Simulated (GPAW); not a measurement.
# 1T-NiSSe monolayer in an electric field

Wanted: the out-of-plane polarisability of 1T-NiSSe monolayer.

Main program and level: GPAW 26.7.0; GPAW, PAW setups; layer in a repeated cell with vacuum, relaxation of atoms and in-plane cell, in the first sound run; inputs show where later runs differ.

### Step 1. Set-up

The cell holds 3 atoms: 1 Se, 1 Ni and 1 S. Its edges and angles: a = 3.450 Å, b = 3.450 Å, c = 16.121 Å, α = 90.0°, β = 90.0°, γ = 120.0°. Vacuum lies along c.

### Step 2. Relaxing the atoms

Forces are removed first; all later runs use this geometry.

The input, run.py:

```python
import json
import numpy as np
from ase import Atoms
from ase.filters import FrechetCellFilter
from ase.optimize import BFGS
from gpaw import GPAW, PW

slab = Atoms(
    ['Se', 'Ni', 'S'],
    positions=[
        [1.72500, 0.99593, 7.00000],
        [0.00000, 0.00000, 8.22041],
        [-0.00000, 1.99186, 9.12102]],
    cell=[[3.45, 0.0, 0.0], [-1.725, 2.98779, 0.0], [0.0, 0.0, 16.121]],
    pbc=[True, True, True])

slab.calc = GPAW(mode=PW(600), xc='PBE', kpts={'size': (9, 9, 1), 'gamma': True},
                 occupations={'name': 'fermi-dirac', 'width': 0.05}, nbands='160%',
                 convergence={'density': 1e-05}, maxiter=200,
                 symmetry={'tolerance': 1e-3}, txt='slab.txt')
result = {}
# The in-plane cell is free; stress needs a cell that repeats along all three vectors
path = []
opt = BFGS(FrechetCellFilter(slab, mask=[1, 1, 0, 0, 0, 1]), maxstep=0.2)
opt.attach(lambda: path.append((slab.get_potential_energy(), slab.positions.tolist(), slab.get_forces().tolist())))
result['relaxed'] = bool(opt.run(fmax=0.02, steps=45))
result['path'] = path
result['cell'] = slab.cell.tolist()
print('in-plane lattice', slab.cell.cellpar().round(4)[[0, 1, 5]])
energy = slab.get_potential_energy()
fermi = slab.calc.get_fermi_level()
v = slab.calc.get_electrostatic_potential().mean((0, 1)) - fermi
n = slab.calc.get_pseudo_density().mean((0, 1))
L = slab.cell[2, 2]
z = np.arange(len(v)) * L / len(v)
low, high = slab.positions[:, 2].min(), slab.positions[:, 2].max()
below, above = np.interp([low - 4.8, high + 4.8], z, v)
slopes = [np.interp(x, z, np.gradient(v, z)) for x in (low - 4.8, high + 4.8)]
eps = np.array([[slab.calc.get_eigenvalues(k, s) for k in range(len(slab.calc.get_ibz_k_points()))]
                for s in range(slab.calc.get_number_of_spins())]) - fermi
top, bottom = eps[eps < 0].max(), eps[eps > 0].min()
dipole = slab.get_dipole_moment()[2]
print(f'energy {energy:.4f} eV, Fermi level {fermi:.4f} eV, dipole {dipole:.5f} e A')
print(f'potential 4.8 A off the faces, from the Fermi level: lower {below:.4f} eV, upper {above:.4f} eV')
print(f'slope of the potential there: lower {slopes[0]:.5f}, upper {slopes[1]:.5f} eV/A')
print(f'nearest levels on the mesh: {top:.4f} and {bottom:.4f} eV')
print('magnetic moment', round(slab.get_magnetic_moment(), 3))
result.update(energy=energy, fermi=fermi, dipole=dipole, below=below, above=above, slopes=slopes, edges=[top, bottom],
              z=z.tolist(), v=v.tolist(), n=n.tolist(), positions=slab.positions.tolist(),
              forces=slab.get_forces(apply_constraint=False).tolist(), moments=slab.get_magnetic_moments().tolist())
json.dump(result, open('result.json', 'w'))
```

The run is started by

```bash
$ OMP_NUM_THREADS=1 OPENBLAS_NUM_THREADS=1 python run.py
```

Log:

```text
Step          Energy          fmax
BFGS:    0      -15.231366        2.410542
BFGS:    1      -15.368024        1.772952
BFGS:    2      -15.519446        0.351207
BFGS:    3      -15.525160        0.254054
BFGS:    4      -15.531927        0.296105
BFGS:    5      -15.539732        0.265979
BFGS:    6      -15.545250        0.154705
BFGS:    7      -15.547037        0.094632
BFGS:    8      -15.547402        0.066756
BFGS:    9      -15.547532        0.033684
BFGS:   10      -15.547566        0.009189
in-plane lattice [  3.4467   3.4467 120.    ]
energy -15.5469 eV, Fermi level -1.4553 eV, dipole -0.05861 e A
potential 4.8 A off the faces, from the Fermi level: lower 5.1197 eV, upper 5.3820 eV
slope of the potential there: lower -0.06416, upper -0.06389 eV/A
nearest levels on the mesh: -0.1551 and 0.2297 eV
magnetic moment 0.0
```

Elapsed: 4.1 min, on 1 thread of Arm Neoverse V2, shared host; peak memory 0.35 GiB.

This run has no spin polarisation, although Ni can carry a moment.

This step gave:

```
dipole along the normal                    : -0.05861 e·Å
levels nearest the Fermi level on the mesh : -0.1551, 0.2297 eV from the Fermi level
```

Table of electrostatic potential energy of an electron (without an applied field's), less the Fermi level, planar mean by z:

| z (Å) | electrostatic potential energy of an electron (without an applied field's), less the Fermi level, planar mean (eV) |
| --- | --- |
| 0 | 5.25 |
| 1 | 5.19 |
| 2 | 5.12 |
| 3 | 5.06 |
| 4 | 4.98 |
| 5 | 4.72 |
| 6 | 1.10 |
| 7 | -17.8 |
| 8 | -9.00 |
| 9 | -11.2 |
| 10 | 0.726 |
| 11 | 5.34 |
| 12 | 5.50 |
| 13 | 5.45 |
| 14 | 5.39 |
| 15 | 5.32 |
| 16 | 5.26 |

Pseudo valence density, planar mean against z:

| z (Å) | pseudo valence density, planar mean (e/Å³) |
| --- | --- |
| 3 | 3.5e-5 |
| 4 | 5.5e-4 |
| 5 | 0.00963 |
| 6 | 0.165 |
| 7 | 0.283 |
| 8 | 1.75 |
| 9 | 0.481 |
| 10 | 0.220 |
| 11 | 0.0123 |
| 12 | 6.0e-4 |
| 13 | 3.5e-5 |

The relaxation lowered the energy of the cell by 0.317 eV (energies extrapolated to zero smearing; the optimiser's log prints free energies). The largest force left on a free atom is 0.0092 eV/Å.

### Step 3. Plane waves, PBE

With the geometry fixed, the planar mean of the potential gives the vacuum level on each side.

This step: GPAW, PAW setups; slab in vacuum (GPAW 26.7.0).

The cell differs from the one that the last finished run ended in (c 16.121 → 16.422 Å).

Changes to run.py since step 2:

```diff
@@ -3,4 +3,2 @@
 from ase import Atoms
-from ase.filters import FrechetCellFilter
-from ase.optimize import BFGS
 from gpaw import GPAW, PW
@@ -10,21 +8,14 @@
     positions=[
-        [1.72500, 0.99593, 7.00000],
-        [0.00000, 0.00000, 8.22041],
-        [-0.00000, 1.99186, 9.12102]],
-    cell=[[3.45, 0.0, 0.0], [-1.725, 2.98779, 0.0], [0.0, 0.0, 16.121]],
-    pbc=[True, True, True])
+        [1.72335, 0.99498, 7.00000],
+        [0.00000, 0.00000, 8.28982],
+        [-0.00000, 1.98995, 9.42239]],
+    cell=[[3.4467, -0.0, 0.0], [-1.72335, 2.98493, 0.0], [0.0, 0.0, 16.4224]],
+    pbc=[True, True, False])
 
-slab.calc = GPAW(mode=PW(600), xc='PBE', kpts={'size': (9, 9, 1), 'gamma': True},
+slab.calc = GPAW(mode=PW(400), xc='PBE', kpts={'size': (9, 9, 1), 'gamma': True},
                  occupations={'name': 'fermi-dirac', 'width': 0.05}, nbands='160%',
                  convergence={'density': 1e-05}, maxiter=200,
+                 poissonsolver={'dipolelayer': 'xy'},
                  symmetry={'tolerance': 1e-3}, txt='slab.txt')
 result = {}
-# The in-plane cell is free; stress needs a cell that repeats along all three vectors
-path = []
-opt = BFGS(FrechetCellFilter(slab, mask=[1, 1, 0, 0, 0, 1]), maxstep=0.2)
-opt.attach(lambda: path.append((slab.get_potential_energy(), slab.positions.tolist(), slab.get_forces().tolist())))
-result['relaxed'] = bool(opt.run(fmax=0.02, steps=45))
-result['path'] = path
-result['cell'] = slab.cell.tolist()
-print('in-plane lattice', slab.cell.cellpar().round(4)[[0, 1, 5]])
 energy = slab.get_potential_energy()
```

Log:

```text
energy -15.4869 eV, Fermi level -1.5289 eV, dipole -0.04159 e A
potential 4.8 A off the faces, from the Fermi level: lower 4.8911 eV, upper 5.6234 eV
slope of the potential there: lower -0.00031, upper 0.00003 eV/A
nearest levels on the mesh: -0.1563 and 0.2310 eV
magnetic moment 0.0
```

It took 14 s on 1 thread; peak memory 0.17 GiB.

Numbers from this step:

* dipole along the normal: -0.04159 e·Å
* levels nearest the Fermi level on the mesh: -0.1563, 0.2310 eV from the Fermi level
* upper work function: 5.623 eV
* lower work function: 4.891 eV

Table of electrostatic potential energy of an electron (without an applied field's), less the Fermi level, planar mean by z:

| z (Å) | electrostatic potential energy of an electron (without an applied field's), less the Fermi level, planar mean (eV) |
| --- | --- |
| 0 | 5.26 |
| 1 | 4.89 |
| 2 | 4.89 |
| 3 | 4.89 |
| 4 | 4.88 |
| 5 | 4.74 |
| 6 | 2.22 |
| 7 | -18.9 |
| 8 | -7.91 |
| 9 | -8.83 |
| 10 | -1.43 |
| 11 | 5.29 |
| 12 | 5.61 |
| 13 | 5.62 |
| 14 | 5.62 |
| 15 | 5.62 |
| 16 | 5.62 |

Pseudo valence density, planar mean against z:

| z (Å) | pseudo valence density, planar mean (e/Å³) |
| --- | --- |
| 0.00 | 0 |
| 0.62 | 0 |
| 1.03 | 0 |
| 1.64 | 0 |
| 2.26 | 4.9e-6 |
| 2.87 | 1.9e-5 |
| 3.28 | 5.8e-5 |
| 3.90 | 3.0e-4 |
| 4.52 | 0.00168 |
| 5.13 | 0.00977 |
| 5.54 | 0.0327 |
| 6.16 | 0.178 |
| 6.77 | 0.304 |
| 7.18 | 0.326 |
| 7.80 | 0.698 |
| 8.42 | 1.93 |
| 9.03 | 0.514 |
| 9.44 | 0.355 |
| 10.06 | 0.250 |
| 10.67 | 0.0478 |
| 11.09 | 0.0132 |
| 11.70 | 0.00199 |
| 12.32 | 3.2e-4 |
| 12.93 | 5.5e-5 |
| 13.34 | 1.7e-5 |
| 13.96 | 3.8e-6 |
| 14.57 | 0 |
| 15.19 | 0 |
| 15.60 | 0 |
| 16.22 | 0 |

The potential is flat to 3.1e-4 eV/Å where it is read, so the vacuum is wide enough.

### Step 4. Field on

A uniform field along the normal polarises the slab; the atoms stay fixed, so this is the electronic response alone.

Changes to run.py since step 3:

```diff
@@ -4,2 +4,3 @@
 from gpaw import GPAW, PW
+from gpaw.external import ConstantElectricField
 
@@ -18,2 +19,3 @@
                  poissonsolver={'dipolelayer': 'xy'},
+                 external=ConstantElectricField(-0.2, [0, 0, 1]),
                  symmetry={'tolerance': 1e-3}, txt='slab.txt')
```

Log:

```text
energy -15.5005 eV, Fermi level -1.5191 eV, dipole -0.09493 e A
potential 4.8 A off the faces, from the Fermi level: lower 4.4083 eV, upper 6.0783 eV
slope of the potential there: lower -0.00032, upper -0.00000 eV/A
nearest levels on the mesh: -0.1571 and 0.2313 eV
magnetic moment 0.0
```

Elapsed: 51 s, on 1 thread; peak memory 0.24 GiB.

Numbers from this step:

- dipole along the normal: -0.09493 e·Å
- levels nearest the Fermi level on the mesh: -0.1571, 0.2313 eV from the Fermi level
- potential below the slab, the applied field's own ramp left out: 4.408 eV from the Fermi level
- potential above the slab, the applied field's own ramp left out: 6.078 eV from the Fermi level

The electrostatic potential energy of an electron (without an applied field's), less the Fermi level, planar mean by z:

z (Å), electrostatic potential energy of an electron (without an applied field's), less the Fermi level, planar mean (eV) and a bar from the least value:
```
      0.0        5.2 #############################
      0.5        4.4 ############################
      1.0        4.4 ############################
      1.5        4.4 ############################
      2.0        4.4 ############################
      2.5        4.4 ############################
      3.0        4.4 ############################
      3.5        4.4 ############################
      4.0        4.4 ############################
      4.5        4.4 ############################
      5.0        4.3 ############################
      5.5        3.8 ###########################
      6.0        1.8 #########################
      6.5       -6.1 ###############
      7.0      -19.1 
      7.5       -8.7 ############
      8.0       -8.0 #############
      8.5       -8.7 ############
      9.0       -8.7 ############
      9.5      -14.7 #####
     10.0       -1.1 #####################
     10.5        4.5 ############################
     11.0        5.7 ##############################
     11.5        6.0 ##############################
     12.0        6.1 ##############################
     12.5        6.1 ##############################
     13.0        6.1 ##############################
     13.5        6.1 ##############################
     14.0        6.1 ##############################
     14.5        6.1 ##############################
     15.0        6.1 ##############################
     15.5        6.1 ##############################
     16.0        6.1 ##############################
```

The dipole is now -0.0949 e Å, against -0.042 in the run without a field.

### Step 5. Field on

Changes to run.py since step 4:

```diff
@@ -19,3 +19,3 @@
                  poissonsolver={'dipolelayer': 'xy'},
-                 external=ConstantElectricField(-0.2, [0, 0, 1]),
+                 external=ConstantElectricField(-0.1, [0, 0, 1]),
                  symmetry={'tolerance': 1e-3}, txt='slab.txt')
```

Log:

```text
energy -15.4923 eV, Fermi level -1.5235 eV, dipole -0.06828 e A
potential 4.8 A off the faces, from the Fermi level: lower 4.6488 eV, upper 5.8501 eV
slope of the potential there: lower -0.00031, upper 0.00001 eV/A
nearest levels on the mesh: -0.1567 and 0.2311 eV
magnetic moment 0.0
```

Run time: 51 s. Hardware: 1 thread; peak memory 0.24 GiB.

This step gave:

```yaml
dipole_along_the_normal: -0.06828 e·Å
levels_nearest_the_fermi_level_on_the_mesh: -0.1567, 0.2311 eV from the Fermi level
potential_below_the_slab_the_applied_field_s_own_ramp_left_out: 4.649 eV from the Fermi level
potential_above_the_slab_the_applied_field_s_own_ramp_left_out: 5.850 eV from the Fermi level
```

Table of electrostatic potential energy of an electron (without an applied field's), less the Fermi level, planar mean by z:

| z (Å) | electrostatic potential energy of an electron (without an applied field's), less the Fermi level, planar mean (eV) |
| --- | --- |
| 0.0 | 5.25 |
| 0.5 | 4.65 |
| 1.0 | 4.65 |
| 1.5 | 4.65 |
| 2.0 | 4.65 |
| 2.5 | 4.65 |
| 3.0 | 4.65 |
| 3.5 | 4.65 |
| 4.0 | 4.64 |
| 4.5 | 4.61 |
| 5.0 | 4.50 |
| 5.5 | 4.03 |
| 6.0 | 2.01 |
| 6.5 | -5.95 |
| 7.0 | -19.0 |
| 7.5 | -8.58 |
| 8.0 | -7.93 |
| 8.5 | -8.78 |
| 9.0 | -8.75 |
| 9.5 | -14.8 |
| 10.0 | -1.26 |
| 10.5 | 4.26 |
| 11.0 | 5.50 |
| 11.5 | 5.77 |
| 12.0 | 5.83 |
| 12.5 | 5.85 |
| 13.0 | 5.85 |
| 13.5 | 5.85 |
| 14.0 | 5.85 |
| 14.5 | 5.85 |
| 15.0 | 5.85 |
| 15.5 | 5.85 |
| 16.0 | 5.85 |

The dipole is now -0.0683 e Å, against -0.042 in the run without a field.

### Step 6. In a field

Changes to run.py since step 5:

```diff
@@ -19,3 +19,3 @@
                  poissonsolver={'dipolelayer': 'xy'},
-                 external=ConstantElectricField(-0.1, [0, 0, 1]),
+                 external=ConstantElectricField(-0.05, [0, 0, 1]),
                  symmetry={'tolerance': 1e-3}, txt='slab.txt')
```

Log:

```text
energy -15.4892 eV, Fermi level -1.5261 eV, dipole -0.05495 e A
potential 4.8 A off the faces, from the Fermi level: lower 4.7697 eV, upper 5.7366 eV
slope of the potential there: lower -0.00031, upper 0.00002 eV/A
nearest levels on the mesh: -0.1565 and 0.2309 eV
magnetic moment 0.0
```

Elapsed: 51 s, on 1 thread; peak memory 0.24 GiB.

The electrostatic potential energy of an electron (without an applied field's), less the Fermi level, planar mean by z:

z (Å), electrostatic potential energy of an electron (without an applied field's), less the Fermi level, planar mean (eV) and a bar from the least value:
```
      0.0        5.3 #############################
      0.5        4.8 #############################
      1.0        4.8 #############################
      1.5        4.8 #############################
      2.0        4.8 #############################
      2.5        4.8 #############################
      3.0        4.8 #############################
      3.5        4.8 #############################
      4.0        4.8 #############################
      4.5        4.7 #############################
      5.0        4.6 #############################
      5.5        4.1 ############################
      6.0        2.1 ##########################
      6.5       -5.9 ################
      7.0      -19.0 
      7.5       -8.5 #############
      8.0       -7.9 #############
      8.5       -8.8 ############
      9.0       -8.8 ############
      9.5      -14.9 #####
     10.0       -1.3 #####################
     10.5        4.2 ############################
     11.0        5.4 ##############################
     11.5        5.7 ##############################
     12.0        5.7 ##############################
     12.5        5.7 ##############################
     13.0        5.7 ##############################
     13.5        5.7 ##############################
     14.0        5.7 ##############################
     14.5        5.7 ##############################
     15.0        5.7 ##############################
     15.5        5.7 ##############################
     16.0        5.7 ##############################
```

### Step 7. Field on

Changes to run.py since step 6:

```diff
@@ -19,3 +19,3 @@
                  poissonsolver={'dipolelayer': 'xy'},
-                 external=ConstantElectricField(-0.05, [0, 0, 1]),
+                 external=ConstantElectricField(0.05, [0, 0, 1]),
                  symmetry={'tolerance': 1e-3}, txt='slab.txt')
```

Log:

```text
energy -15.4851 eV, Fermi level -1.5320 eV, dipole -0.02828 e A
potential 4.8 A off the faces, from the Fermi level: lower 5.0128 eV, upper 5.5106 eV
slope of the potential there: lower -0.00032, upper 0.00004 eV/A
nearest levels on the mesh: -0.1561 and 0.2306 eV
magnetic moment 0.0
```

Run time: 51 s. Hardware: 1 thread; peak memory 0.24 GiB.

Table of electrostatic potential energy of an electron (without an applied field's), less the Fermi level, planar mean by z:

| z (Å) | electrostatic potential energy of an electron (without an applied field's), less the Fermi level, planar mean (eV) |
| --- | --- |
| 0.0 | 5.26 |
| 0.5 | 5.01 |
| 1.0 | 5.01 |
| 1.5 | 5.01 |
| 2.0 | 5.01 |
| 2.5 | 5.01 |
| 3.0 | 5.01 |
| 3.5 | 5.01 |
| 4.0 | 5.00 |
| 4.5 | 4.97 |
| 5.0 | 4.86 |
| 5.5 | 4.37 |
| 6.0 | 2.32 |
| 6.5 | -5.71 |
| 7.0 | -18.8 |
| 7.5 | -8.47 |
| 8.0 | -7.90 |
| 8.5 | -8.82 |
| 9.0 | -8.87 |
| 9.5 | -15.0 |
| 10.0 | -1.52 |
| 10.5 | 3.96 |
| 11.0 | 5.18 |
| 11.5 | 5.44 |
| 12.0 | 5.49 |
| 12.5 | 5.51 |
| 13.0 | 5.51 |
| 13.5 | 5.51 |
| 14.0 | 5.51 |
| 14.5 | 5.51 |
| 15.0 | 5.51 |
| 15.5 | 5.51 |
| 16.0 | 5.51 |

### Step 8. Field on

Changes to run.py since step 7:

```diff
@@ -19,3 +19,3 @@
                  poissonsolver={'dipolelayer': 'xy'},
-                 external=ConstantElectricField(0.05, [0, 0, 1]),
+                 external=ConstantElectricField(0.1, [0, 0, 1]),
                  symmetry={'tolerance': 1e-3}, txt='slab.txt')
```

Log:

```text
energy -15.4840 eV, Fermi level -1.5353 eV, dipole -0.01494 e A
potential 4.8 A off the faces, from the Fermi level: lower 5.1351 eV, upper 5.3981 eV
slope of the potential there: lower -0.00033, upper 0.00005 eV/A
nearest levels on the mesh: -0.1559 and 0.2305 eV
magnetic moment 0.0
```

Run time: 50 s. Hardware: 1 thread; peak memory 0.24 GiB.

[end of part 1 of 2]

[Logs are printed without paths, hosts, clocks, repeated set-up lines and the standing remarks that a program may print on its own settings, such as how far it seeks lower states.]

[Hosts, paths, dates, database ids (printed as entryN), source tags and the programs' standing remarks are cut or masked in the printed files.]
